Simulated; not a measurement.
# Squeezing and shearing random fluorite-type alloy of CaF2 and CdF2 (96 atoms)

How stiff is random fluorite-type alloy of CaF2 and CdF2 (96 atoms), and how do its levels respond to strain?

Calculated with an electronic-structure code; Kohn-Sham DFT, revPBE, PAW (set soft_2), plane waves.

## (1) Set-up

The cell holds 96 atoms: 20 Ca, 64 F and 12 Cd. Its edges and angles: a = 10.871 Å, b = 10.871 Å, c = 10.871 Å, α = 90.0°, β = 90.0°, γ = 90.0°. It derives from CaF2 (fluorite-type) and CdF2, repeated 2×2×2. Fluorite-type CaF2, 2 x 2 x 2 conventional cells, 12 of 32 Ca sites given to Cd at random (x = 0.375), lattice by Vegard's rule (a = 5.436 Å); every coordinate displaced by a Gaussian of 0.09 Å.

What the set-up can't give: The Brillouin zone is sampled at Γ only.

## (2) Single point at the start

The forces at the start show how far the geometry lies from a minimum of this functional.

The input, input.yaml:

```yaml
crystal:
  lattice:
    - [10.8712, 0.0, 0.0]
    - [0.0, 10.8712, 0.0]
    - [0.0, 0.0, 10.8712]
  atoms:
    - { symbol: Ca, position: [0.99782, 0.99577, 0.99434] }
    - { symbol: F, position: [0.12147, 0.12205, 0.12148] }
    - { symbol: F, position: [0.36889, 0.37627, 0.37205] }
    - { symbol: Ca, position: [0.99104, 0.24033, 0.23876] }
    - { symbol: F, position: [0.14021, 0.37775, 0.38029] }
    - { symbol: F, position: [0.36473, 0.1243, 0.14673] }
    - { symbol: Ca, position: [0.25046, 0.0027, 0.24394] }
    - { symbol: F, position: [0.39043, 0.12811, 0.36245] }
    - { symbol: F, position: [0.12031, 0.3862, 0.12992] }
    - { symbol: Ca, position: [0.256, 0.24725, 0.9874] }
    - { symbol: F, position: [0.36766, 0.36027, 0.12772] }
    - { symbol: F, position: [0.11481, 0.11488, 0.37952] }
    - { symbol: Ca, position: [0.00578, 0.01057, 0.50083] }
    - { symbol: F, position: [0.13187, 0.12791, 0.62749] }
    - { symbol: F, position: [0.36183, 0.36519, 0.8816] }
    - { symbol: Cd, position: [0.00689, 0.24081, 0.76361] }
    - { symbol: F, position: [0.11574, 0.36648, 0.87479] }
    - { symbol: F, position: [0.37136, 0.11474, 0.62486] }
    - { symbol: Ca, position: [0.2495, 0.01205, 0.75576] }
    - { symbol: F, position: [0.37976, 0.11986, 0.87972] }
    - { symbol: F, position: [0.13229, 0.37534, 0.62427] }
    - { symbol: Ca, position: [0.24367, 0.25466, 0.50403] }
    - { symbol: F, position: [0.3679, 0.37834, 0.62572] }
    - { symbol: F, position: [0.12786, 0.11571, 0.88744] }
    - { symbol: Ca, position: [0.99983, 0.50107, 0.99978] }
    - { symbol: F, position: [0.13428, 0.62656, 0.12432] }
    - { symbol: F, position: [0.36599, 0.87568, 0.38025] }
    - { symbol: Ca, position: [0.00973, 0.74149, 0.26111] }
    - { symbol: F, position: [0.12276, 0.87317, 0.35767] }
    - { symbol: F, position: [0.36546, 0.61165, 0.12314] }
    - { symbol: Cd, position: [0.24469, 0.50501, 0.24593] }
    - { symbol: F, position: [0.36752, 0.62879, 0.3772] }
    - { symbol: F, position: [0.12423, 0.88933, 0.11377] }
    - { symbol: Cd, position: [0.25771, 0.75698, 0.99985] }
    - { symbol: F, position: [0.36844, 0.86655, 0.1147] }
    - { symbol: F, position: [0.11486, 0.64794, 0.36895] }
    - { symbol: Cd, position: [0.00284, 0.49253, 0.49125] }
    - { symbol: F, position: [0.13208, 0.62357, 0.61964] }
    - { symbol: F, position: [0.37563, 0.85952, 0.88017] }
    - { symbol: Cd, position: [0.99787, 0.74322, 0.75956] }
    - { symbol: F, position: [0.13081, 0.87737, 0.86092] }
    - { symbol: F, position: [0.38581, 0.6372, 0.61781] }
    - { symbol: Ca, position: [0.24977, 0.50075, 0.74196] }
    - { symbol: F, position: [0.37553, 0.63612, 0.87018] }
    - { symbol: F, position: [0.13792, 0.88338, 0.62395] }
    - { symbol: Ca, position: [0.25377, 0.75573, 0.49461] }
    - { symbol: F, position: [0.37229, 0.88186, 0.63623] }
    - { symbol: F, position: [0.11468, 0.61304, 0.87494] }
    - { symbol: Cd, position: [0.49671, 0.00659, 0.99868] }
    - { symbol: F, position: [0.62037, 0.12589, 0.12759] }
    - { symbol: F, position: [0.87141, 0.39787, 0.36869] }
    - { symbol: Ca, position: [0.49964, 0.24058, 0.25279] }
    - { symbol: F, position: [0.62089, 0.36884, 0.37544] }
    - { symbol: F, position: [0.87636, 0.12553, 0.13096] }
    - { symbol: Ca, position: [0.74388, 0.99808, 0.24211] }
    - { symbol: F, position: [0.86025, 0.12215, 0.37715] }
    - { symbol: F, position: [0.63179, 0.37304, 0.12572] }
    - { symbol: Ca, position: [0.74971, 0.23654, 0.99846] }
    - { symbol: F, position: [0.87485, 0.36178, 0.11666] }
    - { symbol: F, position: [0.61237, 0.12313, 0.36813] }
    - { symbol: Cd, position: [0.49617, 0.99811, 0.5035] }
    - { symbol: F, position: [0.61599, 0.1034, 0.63738] }
    - { symbol: F, position: [0.87811, 0.36117, 0.89013] }
    - { symbol: Ca, position: [0.50774, 0.23955, 0.73415] }
    - { symbol: F, position: [0.6376, 0.3672, 0.87617] }
    - { symbol: F, position: [0.87735, 0.12511, 0.62401] }
    - { symbol: Cd, position: [0.74701, 0.9973, 0.74834] }
    - { symbol: F, position: [0.87415, 0.13201, 0.87109] }
    - { symbol: F, position: [0.61043, 0.36493, 0.63056] }
    - { symbol: Ca, position: [0.74847, 0.26023, 0.48448] }
    - { symbol: F, position: [0.88715, 0.35927, 0.62495] }
    - { symbol: F, position: [0.62557, 0.12224, 0.86556] }
    - { symbol: Cd, position: [0.50323, 0.50059, 0.99205] }
    - { symbol: F, position: [0.62596, 0.60876, 0.14385] }
    - { symbol: F, position: [0.8659, 0.86136, 0.37675] }
    - { symbol: Ca, position: [0.50158, 0.74964, 0.24238] }
    - { symbol: F, position: [0.64163, 0.88362, 0.38456] }
    - { symbol: F, position: [0.86691, 0.62232, 0.13265] }
    [... 12 atom lines left out ...]
    - { symbol: Ca, position: [0.75945, 0.50499, 0.75305] }
    - { symbol: F, position: [0.86933, 0.62683, 0.88033] }
    - { symbol: F, position: [0.62566, 0.88558, 0.61248] }
    - { symbol: Ca, position: [0.75456, 0.75079, 0.49062] }
    - { symbol: F, position: [0.87037, 0.87526, 0.62239] }
    - { symbol: F, position: [0.62961, 0.61925, 0.87473] }
kpoints:
  mp_grid: { grid: [1, 1, 1] }
hamiltonian:
  xc: revpbe
scf:
  occupations: { method: fixed }
output:
  forces: true
```

Run with:

```
$ dft run input.yaml --threads 4 --pin off --max-ram 8192MiB --backend cpu --events-out ev --progress --plain --runs-dir out
```

Numbers of over 12 decimals in the logs are rounded to 6 here.

Output:

```text
Engine: dft, aarch64-unknown-linux-gnu
Pseudopotentials: kind: paw
Pseudopotential: Ca, paw, valence charge 10, recommended cutoff 420 eV (normal), Ca.paw
Pseudopotential: F, paw, valence charge 7, recommended cutoff 420 eV (normal), F.paw
Pseudopotential: Cd, paw, valence charge 20, recommended cutoff 420 eV (normal), Cd.paw
[... 5 lines on functional and potentials left out ...]
Crystal: 96 atoms, lattice volume = 1284.791 Å³
Basis set: ecut = 420 eV, 25269 PW (Γ), exchange–correlation on 150×150×150 points (8 copies of the dense FFT grid, shifted against one another)
Bands: 540, of which v1, the nominal top of the filled ones, is band 444 counted from 1 (443 counted from 0)
Symmetry: 1 space group operations
Space group: P1 (ITA 1), of the structure as read, at distance tolerance 1.1e-4 Å
k-points: 1
[... 10 lines on functional and potentials left out ...]
Initial density: superposition of atomic densities (neutral atoms: chi_scale 0, normalization atom), corrected by the library's trained network
Initial wavefunctions: pseudopotential atomic-orbital guess
Functional: x = revpbe(κ = 1.245, μ = 0.219515), c = pbe(β = 0.066725)
SCF iter   1: F=—  HF=-187478.360973 eV  |F-HF|=—  |Δ(HF+E_count)|=         —  Δρ=5.24e-3  dr2=3.07e-1  ethr=1.77e-3  ⟨swp⟩=5.0  Hψ=1612  notcnv=0  defer=93
preconditioner: auto → Resta (q_TF=auto, 2.565 Å⁻¹)  ε∞=3.8  [insulator: Δε(μ)=4.021 eV  Ē_g=17.055 eV  n_scr=364 (ndim 8)  ℏωp=28.4 eV  f_vac=0.128  ε∞_Penn≈3.8]
SCF iter   2: F=—  HF=-187478.301235 eV  |F-HF|=—  |Δ(HF+E_count)|=   5.97e-2  Δρ=1.98e-3  dr2=2.68e-2  ethr=3.46e-5  ⟨swp⟩=3.0  Hψ=958  notcnv=0  defer=94
SCF iter   3: F=—  HF=-187478.303944 eV  |F-HF|=—  |Δ(HF+E_count)|=   2.71e-3  Δρ=9.02e-4  dr2=9.96e-3  ethr=3.02e-6  ⟨swp⟩=3.0  Hψ=823  notcnv=0  defer=94
SCF iter   4: F=—  HF=-187478.306572 eV  |F-HF|=—  |Δ(HF+E_count)|=   2.63e-3  Δρ=1.87e-4  dr2=5.73e-4  ethr=1.12e-6  ⟨swp⟩=2.0  Hψ=645  notcnv=0  defer=94
SCF iter   5: F=—  HF=-187478.307353 eV  |F-HF|=—  |Δ(HF+E_count)|=   7.82e-4  Δρ=9.02e-5  dr2=9.97e-5  ethr=6.45e-8  ⟨swp⟩=2.0  Hψ=704  notcnv=0  defer=94
SCF iter   6: F=—  HF=-187478.303516 eV  |F-HF|=—  |Δ(HF+E_count)|=   3.84e-3  Δρ=5.93e-5  dr2=2.79e-5  ethr=1.12e-8  ⟨swp⟩=2.0  Hψ=917  notcnv=0  defer=94
SCF iter   7: F=—  HF=-187478.303538 eV  |F-HF|=—  |Δ(HF+E_count)|=   2.14e-5  Δρ=1.67e-5  dr2=2.43e-6  ethr=3.14e-9  ⟨swp⟩=2.0  Hψ=827  notcnv=0  defer=94
SCF iter   8: F=—  HF=-187478.303548 eV  |F-HF|=—  |Δ(HF+E_count)|=   1.05e-5  Δρ=4.42e-6  dr2=2.05e-7  ethr=2.74e-10  ⟨swp⟩=2.0  Hψ=827  notcnv=0  defer=94
SCF iter   9: F=-187478.303549 eV  HF=-187478.303549 eV  |F-HF|=4.34e-9  |Δ(HF+E_count)|=   9.06e-7  Δρ=3.21e-6  dr2=7.88e-8  ethr=1.13e-11  ⟨swp⟩=4.0  Hψ=1578  notcnv=0
SCF 1 converged in 9 iterations: F = -187478.303549 eV  dr2 = 7.88e-8
  greatest PAW one-centre occupation: 1.001 electrons in one spin orbital (limit 2), on the Cd atom at site 78 (counted from 0), in its partial waves of l = 1
SCF converged after 9 iterations
Free energy (F): -187478.303549 eV
Harris-Foulkes:  -187478.303549 eV  (|F-HF|=4.34e-9)
Internal energy: -187478.303549 eV  (E = F + TS)
E sigma→0 (E₀):  -187478.303549 eV
Fermi energy:    5.249505 eV
--- Per-component energies (eV) ---
  E_band       = -9641.263926
  E_kinetic    = 24987.245477
  E_local      = -94161.350458  (includes V_loc(G=0)·N_el)
  E_nonlocal   = 6350.109300
  E_hartree    = 38964.846553
  E_xc         = -10056.067407
  E_vxc        = -12702.162528  (∫ρ·V_xc dr)
  E_paw        = -79248.317019  (= ΣΔE_a)
  E_vpaw       = -12044.929042  (= ΣTr[D̂ρ^β])
  E_aug_tail   = 0.132927  (compensation charges beyond the density's cutoff)
  E_ewald      = -74312.122770
  E_core_change = -2.780152  (= ΣΔE_core)
  E_smearing   = -0.000000  (= −TS)
  E_closure    = -0.000000  (closes the sum)
  Σ components = -187478.303549   (vs F -187478.303549, Δ=0.00e0)
--- Forces (eV/Å), atoms counted from 1 ---
  atom   1  Ca     0.10014697    -0.12645184     0.38630664
  atom   2  F     -0.04884150     0.60992902     0.23300566
  atom   3  F      0.52832756    -0.00170880     0.50415086
  atom   4  Ca     0.91392749     0.88611178     0.53693450
  atom   5  F     -1.10494743     0.02223565    -0.26413958
  atom   6  F      0.69361983    -0.08298273    -2.14838996
  atom   7  Ca    -0.82162273    -0.57828275     0.72726809
  atom   8  F     -1.68055837    -0.81670324     1.86469492
  atom   9  F     -0.19397865    -0.60862146    -0.17724332
  atom  10  Ca    -1.01247797    -0.06127516     2.14290392
  atom  11  F      0.42009669     0.41460983    -0.41651112
  atom  12  F      0.77248757     1.10573610    -0.65743580
  atom  13  Ca    -1.03310432    -1.57760761     0.50807720
  atom  14  F     -0.31578116     0.23930084     0.26574076
[...]
atom  95  F      0.45525668     0.02599918     0.69800189
  atom  96  F     -0.40085761     0.23469429    -0.01569411
  max |Σ_I F_I| component: 1.51e-4 eV/Å
```

It took 20 s on 4 threads of Arm Neoverse V1, shared host; peak memory 1.9 GiB; 79 s of CPU time.

In the SCF lines HF is the Harris–Foulkes energy and dr2 the Hartree energy of the density residual, in eV; the loop may stop once dr2 is under the threshold and the program's other checks hold. Hψ counts applications of the Hamiltonian.

The r.m.s. force at the start is 0.82 eV/Å.

## (3) Cell and atoms relaxed

Cell and atoms are freed together, to release stress as well as forces.

The input, input.yaml:

```yaml
crystal:
  lattice:
    - [10.8712, 0.0, 0.0]
    - [0.0, 10.8712, 0.0]
    - [0.0, 0.0, 10.8712]
  atoms:
    [... the 96 atom lines of step 2 ...]
kpoints:
  mp_grid: { grid: [1, 1, 1] }
hamiltonian:
  xc: revpbe
scf:
  occupations: { method: fixed }
output:
  forces: true
relax:
  f_tol: 0.05
  max_steps: 150
  cell: {}
```

Output:

```text
[...]
Crystal: 96 atoms, lattice volume = 1284.791 Å³
Basis set: ecut = 420 eV, 25269 PW (Γ), exchange–correlation on 150×150×150 points (8 copies of the dense FFT grid, shifted against one another)
Bands: 540, of which v1, the nominal top of the filled ones, is band 444 counted from 1 (443 counted from 0)
Symmetry: 1 space group operations
[...]
k-points: 1
[...]
SCF iter   1: F=—  HF=-187478.360969 eV  |F-HF|=—  |Δ(HF+E_count)|=         —  Δρ=5.24e-3  dr2=3.07e-1  ethr=1.77e-3  ⟨swp⟩=5.0  Hψ=1612  notcnv=0  defer=93
[...]
SCF iter   8: F=—  HF=-187478.303548 eV  |F-HF|=—  |Δ(HF+E_count)|=   1.05e-5  Δρ=4.42e-6  dr2=2.05e-7  ethr=2.74e-10  ⟨swp⟩=2.0  Hψ=827  notcnv=0  defer=94
SCF iter   9: F=-187478.303549 eV  HF=-187478.303549 eV  |F-HF|=4.39e-9  |Δ(HF+E_count)|=   9.05e-7  Δρ=3.22e-6  dr2=7.89e-8  ethr=1.13e-11  ⟨swp⟩=4.0  Hψ=1578  notcnv=0
SCF 1 converged in 9 iterations: F = -187478.303549 eV  dr2 = 7.89e-8
[...]
relax step   1: F+E_penalty+E_count = -187478.30354898 eV  Δ(F+E_penalty+E_count) = +0.000e0 eV  max|allowed force component| = 2.802e0 eV/Å  Δτ_max = 0.0000 Å  P = +9.484 GPa  Ω = 1284.791 Å³  (9 SCF iters, dr2 threshold 1.00e-7 eV, accepted)
[...]
relax step   2: F+E_penalty+E_count = -187486.05892208 eV  Δ(F+E_penalty+E_count) = -7.755e0 eV  max|allowed force component| = 1.297e0 eV/Å  Δτ_max = 0.1948 Å  P = +1.464 GPa  Ω = 1368.232 Å³  energy of the carried Pulay correction = -2.519e-1 eV  (8 SCF iters, dr2 threshold 9.60e-6 eV, accepted)
[...]
relax step   3: F+E_penalty+E_count = -187487.79360184 eV  Δ(F+E_penalty+E_count) = -1.735e0 eV  max|allowed force component| = 8.937e-2 eV/Å  Δτ_max = 0.1815 Å  P = +0.106 GPa  Ω = 1373.270 Å³  energy of the carried Pulay correction = -2.666e-1 eV  (8 SCF iters, dr2 threshold 9.60e-6 eV, accepted)
[...]
relax step   4: F+E_penalty+E_count = -187487.80498342 eV  Δ(F+E_penalty+E_count) = -1.138e-2 eV  max|allowed force component| = 5.843e-3 eV/Å  Δτ_max = 0.0261 Å  P = +0.001 GPa  Ω = 1374.784 Å³  energy of the carried Pulay correction = -2.711e-1 eV  (8 SCF iters, dr2 threshold 4.99e-7 eV, accepted)
relax step   5: F+E_penalty+E_count = -187488.22390857 eV  Δ(F+E_penalty+E_count) = -4.189e-1 eV  max|allowed force component| = 5.832e-3 eV/Å  Δτ_max = 0.0000 Å  P = +0.615 GPa  Ω = 1374.784 Å³  stress off target by 6.26e-1 GPa  SCF on the basis re-selected at this cell (its energy is not comparable with the rows above)  (9 SCF iters)
[...]
relax step   6: F+E_penalty+E_count = -187488.21371240 eV  Δ(F+E_penalty+E_count) = +1.020e-2 eV  max|allowed force component| = 3.943e-3 eV/Å  Δτ_max = 0.0035 Å  P = +0.055 GPa  Ω = 1384.818 Å³  energy of the carried Pulay correction = -3.121e-2 eV  (7 SCF iters, dr2 threshold 9.80e-7 eV, accepted)
[...]
relax step   7: F+E_penalty+E_count = -187488.21072789 eV  Δ(F+E_penalty+E_count) = +2.985e-3 eV  max|allowed force component| = 1.343e-3 eV/Å  Δτ_max = 0.0026 Å  P = +0.000 GPa  Ω = 1385.820 Å³  energy of the carried Pulay correction = -3.443e-2 eV  (8 SCF iters, dr2 threshold 8.07e-9 eV, accepted)
[...]
relax step   8: F+E_penalty+E_count = -187488.24797858 eV  Δ(F+E_penalty+E_count) = -3.725e-2 eV  max|allowed force component| = 1.333e-3 eV/Å  Δτ_max = 0.0000 Å  P = +0.023 GPa  Ω = 1385.820 Å³  stress off target by 2.53e-2 GPa  SCF on the basis re-selected at this cell (its energy is not comparable with the rows above)  (6 SCF iters)
[...]
SCF converged after 6 iterations
Free energy (F): -187488.247979 eV
[...]
Internal energy: -187488.247979 eV  (E = F + TS)
E sigma→0 (E₀):  -187488.247979 eV
Fermi energy:    3.784134 eV
[...]
Σ components = -187488.247979   (vs F -187488.247979, Δ=0.00e0)
--- Forces (eV/Å), atoms counted from 1 ---
  atom   1  Ca    -0.00053215    -0.00122779    -0.00086747
  atom   2  F     -0.00031303    -0.00025170     0.00034849
  atom   3  F     -0.00044540    -0.00029315     0.00006459
  atom   4  Ca    -0.00048678     0.00090770    -0.00033378
[...]
atom  96  F      0.00022221    -0.00031289    -0.00056784
  max |Σ_I F_I| component: 1.04e-5 eV/Å
--- Stress (GPa, compression-positive) ---
        0.023471      -0.000627       0.000100
       -0.000627       0.022754       0.002466
        0.000100       0.002466       0.022818
  P = ⅓ Tr σ = 0.0230 GPa (0.230 kbar)
--- Relaxed structure (6 steps of the walk, 6 accepted, 2 SCFs on fresh bases) ---
  F+E_penalty+E_count = -187488.24797858 eV   max|allowed force component| = 1.333e-3 eV/Å   (the final SCF, on the basis selected at the relaxed cell)
  cell:  # Å, volume = 1385.8199 Å³
    - [11.149228, -0.000435852, -0.00031153]
    - [-0.000435852, 11.148924, 0.0020248]
    - [-0.00031153, 0.0020248, 11.148824]
  atoms:
    - { symbol: Ca, position: [0.999622, 0.998366, 0.999155] }
    - { symbol: F, position: [0.124814, 0.123764, 0.124471] }
    - { symbol: F, position: [0.374531, 0.373738, 0.374336] }
    - { symbol: Ca, position: [0.999766, 0.249137, 0.249721] }
[...]
- { symbol: F, position: [0.624353, 0.623800, 0.874677] }
```

Wall time 2.9 min (4 threads); peak memory 2 GiB; 11 min of CPU time.

The relaxation converged after 6 steps, with a largest force component of 0.0013 eV/Å.

[end of part 1 of 3]

[Logs are printed without paths, hosts, clocks, repeated set-up lines and the standing remarks that a program may print on its own settings, such as how far it seeks lower states.]

[Hosts, paths, dates, database ids (printed as entryN), source tags and the programs' standing remarks are cut or masked in the printed files.]
